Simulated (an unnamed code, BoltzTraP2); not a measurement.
# Band extrema and thermoelectric coefficients of Ca2SeO (invented, started as alpha-NaFeO2), part 3 of 3

Wanted: the gap, valleys, effective masses and constant-relaxation-time transport of Ca2SeO (invented, started as alpha-NaFeO2).

unnamed code; DFT LDA, scalar-relativistic, plane waves, PAW.

So far, gap on the ground-state mesh (eV): step 2 (a first look on a coarse mesh) 2.03; step 3 (rough relaxation) 1.30; step 4 (relaxing the structure) 1.33; step 5 (tight relaxation) 1.33; step 6 (bands over the whole zone) 1.33. Also hole density-of-states mass at 300 K (m_e): step 8 (transport from the interpolated bands) 1.31.

### Step 9. BoltzTraP2

BoltzTraP2 reads the same dense bands, as an independent check.

This step: DFT LDA, scalar-relativistic, plane waves, PAW; rigid bands, constant relaxation time (BoltzTraP2 26.3.1).

Run with:

```console
> btp2 -vv -n 2 interpolate -m 5 -e -0.1 -E 0.1 boltztrap.boltztrap
> btp2 -vv -n 2 integrate interpolation.bt2 250:800:250
```

Numbers of over 12 decimals in the logs are rounded to 6 here.

Output:

```text
[... loader messages cut ...]
INFO    │ successfully loaded a VASP calculation
INFO    │ Fermi energy: 0.359956
INFO    │ Number of independent second-order linear response tensors: 2
INFO    │ Nvalence (before BANDANA) = 42.0
INFO    │ BANDANA output
INFO    │ 18 0.226854 0.286279 True
INFO    │ 19 0.245950 0.336387 True
INFO    │ 20 0.253061 0.336387 True
INFO    │ 21 0.383525 0.458594 True
INFO    │ 22 0.448987 0.505462 True
INFO    │ Nvalence (after BANDANA chops off low and high lying bands) = 6.0
INFO    │ there are 580 irreducible k points in the input
INFO    │ 2900 irreducible k points have been requested
INFO    │ 12 unique rotations
INFO    │ 34800 total k points in the sphere
INFO    │ 3049 irreducible k points have been generated
INFO    │ the interpolation took 1.21 s
INFO    │ about to save the results to <dir>
INFO    │ saving the results took 0.0851 s
INFO    │ successfully loaded a BT2 calculation
INFO    │ Fermi energy: 0.359956
INFO    │ sucessfully loaded interpolation.bt2
INFO    │ rebuilding the bands took 0.869 s
INFO    │ computing the DOS took 0.402 s
INFO    │ smoothing the DOS took 0.000637 s
INFO    │ Temperatures: [250. 500. 750.]
INFO    │ Fermi level from DFT: 0.359956
INFO    │ Refined Fermi level: 0.360098
INFO    │ Intrinsic chemical potential for each T: [0.36009822 0.36009822 0.36009822]
INFO    │ Chemical potentials: [0.24837483 0.24877031 0.24916579 0.24956127 0.24995675 0.25035223
INFO    │  ...
INFO    │ computing the FD moments took 0.16 s
INFO    │ trace output file: interpolation.trace
INFO    │ conductivity/seebeck output file: interpolation.condtens
INFO    │ Hall coefficient output file: interpolation.halltens
INFO    │ JSON output file: interpolation.btj
```

Run time: 6 s. Hardware: 2 threads of Arm Neoverse V2, shared host; peak memory 0.76 GiB; 7.1 s of CPU time.

Resolved: 1.6 or more steps of the interpolation mesh to the thermal or Fermi wavevector, and some 400 points in the thermal shell; interpolated between the rows of .condtens and .halltens to the stated doping; y agrees with x. Transport, by row:

```
T (K)  doping (cm^-3, + holes)  mu - E_VBM (eV)  S x (uV/K)  S z (uV/K)  sigma/tau x (1/(Ω m s))  sigma/tau z (1/(Ω m s))  kappa_e/tau x (W/(m K s))  kappa_e/tau z (W/(m K s))  R_H xyz, B along z (cm³/C)  resolved by the mesh
  250                 -1.00e21            1.583       -31.2       -28.4                  5.74e19                  4.90e19                    3.46e14                    2.95e14                    -0.00516                   yes
  250                 -3.00e20            1.421       -60.6         -63                  1.95e19                  1.56e19                    1.07e14                    8.97e13                     -0.0163                    no
  250                 -1.00e20            1.345      -115.4      -116.8                  6.64e18                  5.34e18                    3.51e13                    2.85e13                     -0.0501                    no
  250                 -3.00e19            1.298      -197.6        -197                  2.02e18                  1.64e18                    1.01e13                    8.19e12                      -0.168                    no
  250                 -1.00e19            1.268      -282.8      -283.8                  6.89e17                  5.56e17                    3.34e12                    2.66e12                      -0.498                    no
  250                 -1.00e18            1.215      -476.9      -478.7                  6.98e16                  5.61e16                    3.29e11                    2.61e11                       -4.93                    no
  250                  1.00e18            0.072       505.2       495.3                  4.79e16                  1.63e16                    2.26e11                    6.96e10                        10.1                   yes
  250                  1.00e19             0.02       308.5       299.5                  4.79e17                  1.62e17                    2.32e12                    6.99e11                           1                   yes
  250                  3.00e19          -0.0088       219.6       210.1                  1.42e18                  4.76e17                    7.26e12                    2.11e12                       0.334                   yes
  250                  1.00e20          -0.0511         139       122.5                  4.63e18                  1.48e18                    2.41e13                    7.19e12                      0.0991                   yes
  250                  3.00e20          -0.1134        75.5        63.6                  1.32e19                  3.80e18                    7.98e13                    1.95e13                       0.033                   yes
  250                  1.00e21          -0.2278        39.6         7.8                  3.80e19                  7.38e18                    2.48e14                    3.76e13                      0.0101                   yes
  500                 -1.00e21            1.578       -56.5       -58.9                  5.70e19                  4.86e19                    6.48e14                    5.59e14                    -0.00514                   yes
  500                 -3.00e20             1.41      -113.8      -116.9                  1.88e19                  1.54e19                    1.94e14                    1.63e14                     -0.0168                   yes
  500                 -1.00e20            1.322      -188.9      -190.7                  6.46e18                  5.25e18                    6.26e13                    5.22e13                     -0.0503                   yes
  500                 -3.00e19            1.255      -283.8      -285.3                  1.96e18                  1.60e18                    1.84e13                    1.53e13                      -0.168                   yes
  500                 -1.00e19            1.203      -375.6        -377                  6.58e17                  5.34e17                    6.11e12                    5.07e12                      -0.502                   yes
  500                 -1.00e18            1.102      -572.6      -574.1                  6.60e16                  5.35e16                    6.09e11                    5.04e11                       -5.02                   yes
  500                  1.00e18           0.1924       605.4       578.5                  4.53e16                  1.35e16                    4.42e11                    9.27e10                        9.99                   yes
  500                  1.00e19           0.0917       408.1       380.8                  4.52e17                  1.34e17                    4.44e12                    9.24e11                       0.998                   yes
  500                  3.00e19           0.0412       315.9       287.8                  1.35e18                  3.95e17                    1.34e13                    2.75e12                       0.333                   yes
  500                  1.00e20          -0.0214         220       189.6                  4.44e18                  1.25e18                    4.50e13                    8.88e12                      0.0996                   yes
  500                  3.00e20          -0.0956       144.2         107                  1.28e19                  3.23e18                    1.36e14                    2.36e13                      0.0332                   yes
  500                  1.00e21          -0.2167          84        22.7                  3.83e19                  6.40e18                    4.30e14                    5.02e13                      0.0102                   yes
  750                 -1.00e21            1.568       -82.3       -86.4                  5.59e19                  4.80e19                    9.02e14                    7.90e14                    -0.00517                   yes
  750                 -3.00e20             1.39      -154.1      -158.1                  1.83e19                  1.52e19                    2.68e14                    2.29e14                     -0.0169                   yes
  750                 -1.00e20            1.286      -236.9      -240.3                  6.26e18                  5.15e18                    8.73e13                    7.43e13                     -0.0506                   yes
  750                 -3.00e19            1.196      -335.8        -339                  1.90e18                  1.56e18                    2.59e13                    2.20e13                      -0.169                   yes
  750                 -1.00e19            1.121      -429.1      -432.2                  6.34e17                  5.20e17                    8.61e12                    7.32e12                      -0.505                   yes
  750                 -1.00e18            0.971      -626.7      -629.8                  6.36e16                  5.21e16                    8.64e11                    7.30e11                       -5.05                   yes
  750                  1.00e18           0.3339       667.4       619.9                  4.25e16                  1.07e16                    6.22e11                    8.91e10                        10.1                   yes
  750                  1.00e19           0.1841       469.8       422.2                  4.25e17                  1.06e17                    6.15e12                    8.18e11                        1.01                   yes
  750                  3.00e19           0.1108       376.5       328.1                  1.27e18                  3.13e17                    1.85e13                    2.43e12                       0.336                   yes
  750                  1.00e20           0.0254       277.1       226.4                  4.18e18                  9.95e17                    6.14e13                    7.80e12                       0.101                   yes
  750                  3.00e20          -0.0657       193.6       136.3                  1.22e19                  2.60e18                    1.83e14                    2.10e13                      0.0337                   yes
  750                  1.00e21          -0.2004       117.7        40.7                  3.72e19                  5.44e18                    5.76e14                    5.00e13                      0.0102                   yes
```

### Step 10. Summary of results

```
gap                                                      : 1.283 eV, indirect
valence-band maximum                                     : Γ
conduction-band minimum                                  : F
electron masses (mₑ)                                     : 0.269, 0.373, 1.53
electron valleys                                         : 3
hole masses along [100], from the top branch down (mₑ)   : 0.908, 0.203
hole masses along [001], from the top branch down (mₑ)   : 1.48, 1.48
Seebeck coefficient at 300 K, n-type 1e19 cm⁻³ (x, y, z) : -310, -310, -311 µV/K
Seebeck coefficient at 300 K, p-type 1e19 cm⁻³ (x, y, z) : 335, 335, 322 µV/K
```

In words: Ca2SeO (invented, started as alpha-NaFeO2) has an indirect gap of 1.28 eV at this level, from Γ to F, with conductivity masses of 0.43 mₑ (from the curvature) for electrons and 0.76 mₑ (thermal average) for holes. The conduction valley is strongly anisotropic: its heaviest mass is 5.7 times its lightest. The valence top is 2-fold degenerate, so holes have several branches whose masses depend on direction. At 1e20 cm⁻³ and 300 K the power factor over τ is larger for electrons, by a factor of 1.3; equal relaxation times are assumed, which favours heavy bands. At low doping and high temperature, carriers excited across this gap cut the Seebeck coefficient and raise the Lorenz number. Between 1e17 and 1e18 cm⁻³ the Seebeck coefficient of holes falls by 198 µV/K, the (k/e) ln 10 = 198 µV/K a decade of a non-degenerate gas. The Lorenz number goes from 1.87 there (1.86 for one parabolic band at constant τ) to 2.33 at 1e21 cm⁻³, near the degenerate limit of 2.44, in 1e-8 V²/K². Semilocal functionals usually give gaps that are too small, and light masses that are too light along with them. Spin–orbit coupling is left out, which can shift and split bands of the heavier elements. The structure was built on a prototype and is not known to exist; its stability against other structures was not tested.

[Launcher and loader lines and one remark on files are left out of these logs.]

[Logs are printed without paths, hosts, clocks, repeated set-up lines and the standing remarks that a program may print on its own settings, such as how far it seeks lower states.]

[Hosts, paths, dates, database ids (printed as entryN), source tags and the programs' standing remarks are cut or masked in the printed files.]
